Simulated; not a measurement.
# SiC/AlN/Zr: a contact from a semiconductor to a metal, part 5 of 5

Wanted: barrier heights, local density of states and T(E) for SiC/AlN/Zr. The semiconductor is SiC zinc blende(111), undoped, with its far face capped by hydrogen, and the metal is Zr hcp(0001), with AlN zinc blende(111) between them (whole bilayers). After relaxation the nearest pair at the metal is Zr–Al at 3.26 Å, at a slant. The common net has a side of 3.097 Å, which strains the semiconductor by +0.0 %, the layer between by -0.5 % and the metal by -4.1 %, against typed lattice constants near PBE's. The first steps treat the bulk crystals alone.

PBE DFT, plane waves, PAW files (the session's first sound run).

So far, transmission at the Fermi level (a spin, zone mean): step 5 (T(E) from the semiconductor into the metal, atomic planes …) 0.0133; step 6 (33 atoms, atomic planes in the barrier 6, gap between the …) 0.00368. Also channels of the lower lead: step 5 0.0278.

**9. The first cell with another functional, cutoff 500 eV**

This step: r2SCAN DFT, plane waves, PAW files; ballistic transmission by layer matching between semi-infinite leads.

System of this step: SiC/AlN/Zr. The cell holds 31 atoms: 7 C, 7 Si, 2 N, 2 Al, 12 Zr and 1 H. Cell: a = 3.097 Å, b = 3.097 Å, c = 68.335 Å, α = 90.0°, β = 90.0°, γ = 120.0°. Regions: left electrode, 14 atoms (7 C and 7 Si); barrier, 4 atoms (2 N and 2 Al); right electrode, 12 atoms (12 Zr). Vacuum lies along c.

r2SCAN opens the gap somewhat, so the first cell is run again with it to see how the barriers share the change.

input.yaml reads:

```yaml
crystal:
  lattice:
    - [3.097, 0.0, 0.0]
    - [-1.5485, 2.6820806755, 0.0]
    - [0.0, 0.0, 68.3348512148]
  atoms:
    - { symbol: C, position: [0.66666667, 0.33333333, 0.1185339524] }
    - { symbol: Si, position: [0.0, 0.0, 0.1277841274] }
    - { symbol: C, position: [0.0, 0.0, 0.1555380928] }
    - { symbol: Si, position: [0.33333333, 0.66666667, 0.1647882679] }
    - { symbol: C, position: [0.33333333, 0.66666667, 0.1925422333] }
    - { symbol: Si, position: [0.66666667, 0.33333333, 0.2017924083] }
    - { symbol: C, position: [0.66666667, 0.33333333, 0.2295463737] }
    - { symbol: Si, position: [0.0, 0.0, 0.2387965487] }
    - { symbol: C, position: [0.0, 0.0, 0.2665505141] }
    - { symbol: Si, position: [0.33333333, 0.66666667, 0.2758006892] }
    - { symbol: C, position: [0.33333333, 0.66666667, 0.3035546546] }
    - { symbol: Si, position: [0.66666667, 0.33333333, 0.3128048296] }
    - { symbol: C, position: [0.66666667, 0.33333333, 0.3407464525] }
    - { symbol: Si, position: [0.0, 0.0, 0.3494954478] }
    - { symbol: "N", position: [0.0, 0.0, 0.3758379519] }
    - { symbol: Al, position: [0.33333333, 0.66666667, 0.3860545907] }
    - { symbol: "N", position: [0.33333333, 0.66666667, 0.4132102393] }
    - { symbol: Al, position: [0.66666667, 0.33333333, 0.424105563] }
    - { symbol: Zr, position: [0.0, 0.0, 0.4640254956] }
    - { symbol: Zr, position: [0.33333333, 0.66666667, 0.5025895458] }
    - { symbol: Zr, position: [0.0, 0.0, 0.5421067904] }
    - { symbol: Zr, position: [0.33333333, 0.66666667, 0.5816019527] }
    - { symbol: Zr, position: [0.0, 0.0, 0.621097115] }
    - { symbol: Zr, position: [0.33333333, 0.66666667, 0.6605922773] }
    - { symbol: Zr, position: [0.0, 0.0, 0.7000874396] }
    - { symbol: Zr, position: [0.33333333, 0.66666667, 0.7395826019] }
    - { symbol: Zr, position: [0.0, 0.0, 0.7790777642] }
    - { symbol: Zr, position: [0.33333333, 0.66666667, 0.8185729264] }
    - { symbol: Zr, position: [0.0, 0.0, 0.8580680887] }
    - { symbol: Zr, position: [0.33333333, 0.66666667, 0.897563251] }
    - { symbol: H, position: [0.66666667, 0.33333333, 0.102436749] }
kpoints:
  mp_grid: { grid: [12, 12, 1] }
scf:
  occupations: { method: fermi_dirac, width: 0.1 }
  max_iter: 150
hamiltonian:
  xc: r2scan
efield:
  axis: 3
  dipole_correction: true
output:
  transmission:
    kmesh: [18, 18]
    e_range: [-2.5, 2.5]
    de: 0.05
    leads: [[5, 7], [24, 26]]
  dos: { projected: true, e_range: [-6, 5], de: 0.05 }
  write_potential: true
  write_density: true
  volumetric_format: npy
```

On the command line:

```bash
dft run input.yaml --threads 4 --pin off --max-ram 16384MiB --backend cpu --events-out ev --progress --plain --runs-dir out
```

Numbers of over 12 decimals in the logs are rounded to 6 here.

Log:

```text
[...]
Crystal: 31 atoms, lattice volume = 567.617 Å³
Basis set: ecut = 500 eV, 14493 PW (Γ), exchange–correlation on 96×96×2000 points (64 copies of the dense FFT grid, shifted against one another)
Bands: 140, of which v1, the nominal top of the filled ones, is band 109 counted from 1 (108 counted from 0)
Symmetry: 6 space group operations
[...]
k-points: 19 of 144 (time reversal used)
[...]
SCF iter   1: F=—  HF=-58449.620322 eV  |F-HF|=—  |Δ(HF+E_count)|=         —  Δρ=7.37e-3  dr2=2.66e1  dr2_τ=1.67e0  ethr=1.77e-3  p=-0.028 e·Å  D=-8.89e-3 V/Å  ΔV_dip=0.61 eV  dr2_dipole=9.23e0  V_vac-E_F(+/−)=4.26/3.74 eV  ⟨swp⟩=8.9  Hψ=13097  notcnv=0  defer=17
[...]
SCF iter  20: F=-58450.148951 eV  HF=-58450.148951 eV  |F-HF|=4.55e-9  |Δ(HF+E_count)|=   4.96e-9  Δρ=8.46e-7  dr2=8.99e-9  dr2_τ=5.36e-11  ethr=4.61e-11  p=-0.078 e·Å  D=-2.49e-2 V/Å  ΔV_dip=1.70 eV  dr2_dipole=3.85e-9  V_vac-E_F(+/−)=4.20/2.59 eV  ⟨swp⟩=24.7  Hψ=10371  notcnv=0
[...]
SCF 1 converged in 20 iterations: F = -58450.148951 eV  dr2 = 8.99e-9
[...]
transmission: 218 of 2146 steps passed
transmission: 430 of 2146 steps passed
[...]
transmission: 2146 of 2146 steps passed
[...]
SCF converged after 20 iterations
Free energy (F): -58450.148951 eV
[...]
Internal energy: -58449.702242 eV  (E = F + TS)
E sigma→0 (E₀):  -58449.925597 eV
Entropy (-TS):   -0.446709 eV (-14.410 meV/atom)
Fermi energy:    9.947157 eV
Dipole field:    D = -0.024959 V/Å  (p = -0.078293 e·Å, saw-weighted, corrected)
Work function:   Φ+ = 4.1982 eV (in doubt: plateau slope 6.5e-1 eV/Å)   Φ− = 2.5907 eV
[...]
--- Band table (eV; the first three rows and the last of 19) ---
  k-point 0: bands = [... 105 lower, 10.2558, 10.3075, 10.3516, 10.4308, 11.1113, 11.1113, 11.1170, 11.1170, ... 27 higher]
  k-point 1: bands = [... 105 lower, 10.1699, 10.1989, 10.2823, 10.3119, 10.8376, 10.8531, 10.8919, 10.9359, ... 27 higher]
  k-point 2: bands = [... 105 lower, 9.9538, 10.0033, 10.0708, 10.1124, 10.2585, 10.3342, 10.4624, 10.5175, ... 27 higher]
  k-point 18: bands = [... 105 lower, 9.0019, 9.0765, 9.2950, 9.9653, 9.9724, 9.9880, 10.0011, 10.0242, ... 27 higher]
--- Transmission ---
  basis      : 85 plane waves across, 58 finite elements along
  points     : 37, standing for a mesh of 18 x 18
[...]
channels       : 2.777778e-2 a spin
[...]
slowest decay  : 0.0725 /Å at (0.4444, 0.0556)
[...]
channels       : 7.006173e-1 a spin
[...]
slowest decay  : 0.0250 /Å at (0.4444, 0.1111)
  junction   : crystal 0 to crystal 1, 16.95 to 45.79 Å
    transmission   : 1.084362e-2 a spin
[...]
```

Elapsed: 5.2 min, on 4 threads of Arm Neoverse V2, shared host; peak memory 4.4 GiB.

This step gave:

```
free energy                                         : -58450.1490 eV
Fermi energy                                        : 9.947 eV
transmission at the Fermi level (a spin, zone mean) : 0.01084
channels of the upper lead                          : 0.7006
potential step in the lower lead                    : 117.2 meV
potential step in the upper lead                    : 19.1 meV
```

One spin. The transmission, zone mean by energy, zero at the Fermi level:

energy (eV), transmission, zone mean and a bar:
```
    -2.50      0.005 #
    -2.35      0.002 
    -2.25      0.001 
    -2.10      0.000 
    -1.95      0.000 
    -1.80      0.000 
    -1.70      0.000 
    -1.55      0.000 
    -1.40      0.000 
    -1.30      0.000 
    -1.15      0.000 
    -1.00      0.000 
    -0.90      0.000 
    -0.75      0.000 
    -0.60      0.000 
    -0.45      0.000 
    -0.35      0.000 
    -0.20      0.000 
    -0.05      0.005 #
     0.00      0.011 ##
     0.05      0.005 #
     0.20      0.000 
     0.35      0.000 
     0.45      0.002 
     0.60      0.082 ##############
     0.75      0.137 #######################
     0.85      0.147 #########################
     0.90      0.108 ##################
     1.00      0.121 ####################
     1.15      0.112 ###################
     1.30      0.146 #########################
     1.40      0.178 ##############################
     1.55      0.178 ##############################
     1.70      0.137 #######################
     1.80      0.113 ###################
     1.95      0.122 #####################
     2.10      0.071 ############
     2.25      0.057 ##########
     2.35      0.053 #########
     2.50      0.066 ###########
```

One spin. Table of open channels, zone mean by energy, zero at the Fermi level:

| energy (eV) | lower lead | upper lead |
| --- | --- | --- |
| -2.50 | 0.528 | 0.796 |
| -2.35 | 0.435 | 0.806 |
| -2.25 | 0.306 | 0.861 |
| -2.10 | 0.213 | 0.824 |
| -1.95 | 0.0648 | 0.738 |
| -1.80 | 0 | 0.590 |
| -1.70 | 0 | 0.552 |
| -1.55 | 0 | 0.775 |
| -1.40 | 0 | 0.793 |
| -1.30 | 0 | 0.880 |
| -1.15 | 0 | 0.972 |
| -1.00 | 0 | 1.11 |
| -0.90 | 0 | 1.29 |
| -0.75 | 0 | 1.36 |
| -0.60 | 0 | 1.19 |
| -0.45 | 0 | 0.861 |
| -0.35 | 0 | 0.756 |
| -0.20 | 0 | 0.645 |
| -0.05 | 0.00926 | 0.590 |
| 0.00 | 0.0278 | 0.701 |
| 0.05 | 0.0278 | 0.713 |
| 0.20 | 0.0648 | 1.04 |
| 0.35 | 0.120 | 1.04 |
| 0.45 | 0.120 | 1.25 |
| 0.60 | 0.176 | 1.18 |
| 0.75 | 0.176 | 1.18 |
| 0.90 | 0.213 | 1.05 |
| 1.00 | 0.306 | 1.10 |
| 1.15 | 0.306 | 0.769 |
| 1.30 | 0.343 | 0.728 |
| 1.40 | 0.343 | 0.812 |
| 1.55 | 0.472 | 0.941 |
| 1.70 | 0.509 | 0.793 |
| 1.80 | 0.528 | 0.978 |
| 1.95 | 0.602 | 1.09 |
| 2.10 | 0.602 | 1.07 |
| 2.25 | 0.639 | 1.16 |
| 2.35 | 0.713 | 1.18 |
| 2.50 | 0.843 | 1.20 |

Transmission over k1 and k2. At 0.0000 eV from the Fermi level.

Ten even steps from '0' (0.000) to '9' (0.528):
```
060000000600000000
000000000000000000
000000000000000000
000000000000000000
000000000000000000
000000000000000000
000000000000000000
000000000000000000
960000000000000006
000000000000000000
000000000000000000
000000000000000000
000000000000000000
000000000000000000
000000000000000000
000000000000000000
000000000600000006
900000000900000000
```
Columns: k1 (b1) from -0.5 to 0.444; rows upwards: k2 (b2) from -0.5 to 0.444.

Projected DOS an atom over height of the atomic layer and energy from the Fermi level. Layers: H C Si C Si C Si C Si C Si C Si C Si N Al N Al Zr Zr Zr Zr Zr Zr Zr Zr Zr Zr Zr Zr; projections on atoms miss part of the total, and the computed bands can run out at the top of the range; a column is the mean of 2 neighbouring layers, the last of those left over.

Values in states/eV, 22 rows by 16 columns, each cell a mean:
```
0.09 0.15 0.17 0.15 0.15 0.16 0.15 0.15 0.10 0.47 0.79 0.84 0.87 0.81 0.88 1.18
0.03 0.09 0.14 0.14 0.14 0.13 0.11 0.13 0.06 0.53 1.14 1.08 1.03 1.10 1.16 1.19
0.02 0.07 0.10 0.08 0.10 0.13 0.15 0.15 0.10 0.69 1.22 1.12 1.14 1.12 1.14 1.00
0.01 0.04 0.07 0.08 0.08 0.08 0.08 0.09 0.11 0.82 1.14 1.05 1.05 1.02 0.96 0.91
0.01 0.03 0.04 0.04 0.04 0.05 0.06 0.06 0.06 0.70 1.34 1.45 1.42 1.49 1.45 1.58
0.00 0.02 0.03 0.04 0.05 0.05 0.06 0.06 0.07 0.92 1.56 1.51 1.54 1.44 1.36 1.82
0.00 0.00 0.01 0.02 0.03 0.05 0.06 0.05 0.04 0.63 0.96 1.10 1.11 1.20 1.13 1.98
0.00 0.00 0.00 0.00 0.00 0.00 0.01 0.01 0.03 0.54 0.85 0.75 0.71 0.68 0.77 1.56
0.00 0.00 0.00 0.00 0.00 0.00 0.00 0.00 0.03 0.77 1.35 1.42 1.46 1.39 1.36 1.22
0.00 0.00 0.00 0.00 0.00 0.00 0.00 0.00 0.03 0.51 1.05 1.22 1.19 1.28 1.36 1.56
0.00 0.00 0.00 0.00 0.00 0.00 0.00 0.02 0.19 0.88 1.25 1.09 1.11 1.07 0.97 0.98
0.12 0.07 0.04 0.03 0.01 0.00 0.00 0.00 0.09 0.78 0.94 0.98 0.98 1.01 1.04 1.01
0.20 0.17 0.21 0.20 0.16 0.08 0.02 0.01 0.07 0.66 1.29 1.28 1.27 1.26 1.26 1.07
0.23 0.27 0.29 0.32 0.28 0.20 0.08 0.02 0.10 0.55 1.15 1.08 1.11 1.06 1.18 0.84
0.29 0.44 0.48 0.45 0.41 0.34 0.20 0.07 0.44 0.32 0.85 0.87 0.86 0.89 0.78 0.44
0.37 0.60 0.58 0.53 0.54 0.49 0.39 0.15 0.46 0.19 0.35 0.36 0.35 0.36 0.33 0.27
0.29 0.51 0.47 0.42 0.51 0.53 0.48 0.23 0.69 0.18 0.17 0.18 0.18 0.19 0.17 0.18
0.31 0.66 0.48 0.60 0.50 0.57 0.62 0.33 0.43 0.13 0.17 0.16 0.16 0.16 0.17 0.13
0.33 0.58 0.48 0.51 0.51 0.48 0.54 0.65 0.62 0.15 0.10 0.11 0.12 0.11 0.09 0.08
0.30 0.53 0.53 0.55 0.57 0.50 0.59 0.71 0.71 0.19 0.10 0.09 0.07 0.09 0.10 0.06
0.32 0.41 0.48 0.43 0.45 0.51 0.46 0.60 0.60 0.16 0.07 0.07 0.07 0.07 0.07 0.02
0.34 0.34 0.40 0.34 0.37 0.44 0.48 0.73 0.34 0.10 0.02 0.04 0.05 0.04 0.02 0.00
```
Columns: height of the atomic layer (Å) from 7.55 to 61.3 (not evenly spaced); rows upwards: energy from the Fermi level (eV) from -6 to 2.65.

The semiconductor's channels close between -1.90 and -0.15 eV. In the worse lead the potential repeats within 117 meV, which the program flags as too much for a lead, so a field runs through the lead, as a polar stacking gives, or the lead is short. At one or more of this run's solves the program warned of density in the dipole ramp over its bound, where dipole, forces and levels can be off.

**10. A check of the settings**

This step: PBE DFT, plane waves, PAW files; ballistic transmission by layer matching between semi-infinite leads; changed: output.transmission.bias = [0.5].

The setting was drawn as a possible misstep, on purpose. Where the input is shown as a difference, that is against the step before, not the twin.

Changes to input.yaml since step 9:

```diff
@@ -43,3 +43,3 @@
 hamiltonian:
-  xc: r2scan
+  xc: pbe
 efield:
@@ -53,2 +53,3 @@
     leads: [[5, 7], [24, 26]]
+    bias: [0.5]
   dos: { projected: true, e_range: [-6, 5], de: 0.05 }
```

Log:

```text
Error: YAML parse error: error: line 54 column 5: unknown field `bias`, expected one of leads, temperature, e_range, de, kmesh, mesh_tolerance, kpoints, reduced_basis
  --> <input>:54:5
   |
52 |     de: 0.05
53 |     leads: [[5, 7], [24, 26]]
54 |     bias: [0.5]
   |     ^ unknown field `bias`, expected one of leads, temperature, e_range, de, kmesh, mesh_tolerance, kpoints, reduced_basis
55 |   dos: { projected: true, e_range: [-6, 5], de: 0.05 }
56 |   write_potential: true
   |
```

Wall time 0.02 s (4 threads); peak memory 0.022 GiB.

The program refused the input before any cycle.

The program's message: “Error: YAML parse error: error: line 54 column 5: unknown field `bias`, expected one of leads, temperature, e_range, de, kmesh, mesh_tolerance, kpoints, reduced_basis”

The change that led to it: output.transmission.bias = [0.5].

**11. Outcome**

```
valence edge of the semiconductor lead against the Fermi level, 4 planes    : -1.55 eV
conduction edge of the semiconductor lead against the Fermi level, 4 planes : -0.10 eV
valence edge of the semiconductor lead against the Fermi level, 6 planes    : -1.55 eV
conduction edge of the semiconductor lead against the Fermi level, 6 planes : -0.15 eV
valence edge of the semiconductor lead against the Fermi level, 8 planes    : -1.55 eV
conduction edge of the semiconductor lead against the Fermi level, 8 planes : -0.10 eV
valence edge of the semiconductor lead against the Fermi level, r2SCAN      : -1.90 eV
conduction edge of the semiconductor lead against the Fermi level, r2SCAN   : -0.15 eV
```

The metal's Fermi level lies at the conduction edge of the semiconductor (edges at -1.55 and -0.10 eV), so no Schottky barrier is left for electrons in the semiconductor, and the layer between limits the current. The edges are read from the typed mesh and energy grid, to 0.05 eV at best; the semiconductor's potential still steps by 110 meV a period, so they depend on where the lead is cut. Adding 4 atomic planes to the layer under the metal moves the conduction edge by +0.00 eV, about one grid step or less. r2SCAN moves the edges to -1.90 and -0.15 eV, 1.75 eV apart on the grid against 1.45 eV. The semiconductor is undoped and only a few nanometres thick, with its far face capped by hydrogen. A semilocal functional narrows gaps, and the two barriers add up to the gap, so their sum is too small. No spin-orbit coupling, phonons, disorder or image charges enter; the interfaces are ordered, one cell wide and lattice-matched by strain. Semilocal gaps are too small, which can bring a band edge of the barrier nearer to the Fermi level than it is.

[Logs are printed without paths, hosts, clocks, repeated set-up lines and the standing remarks that a program may print on its own settings, such as how far it seeks lower states.]

[Hosts, paths, dates, database ids (printed as entryN), source tags and the programs' standing remarks are cut or masked in the printed files.]
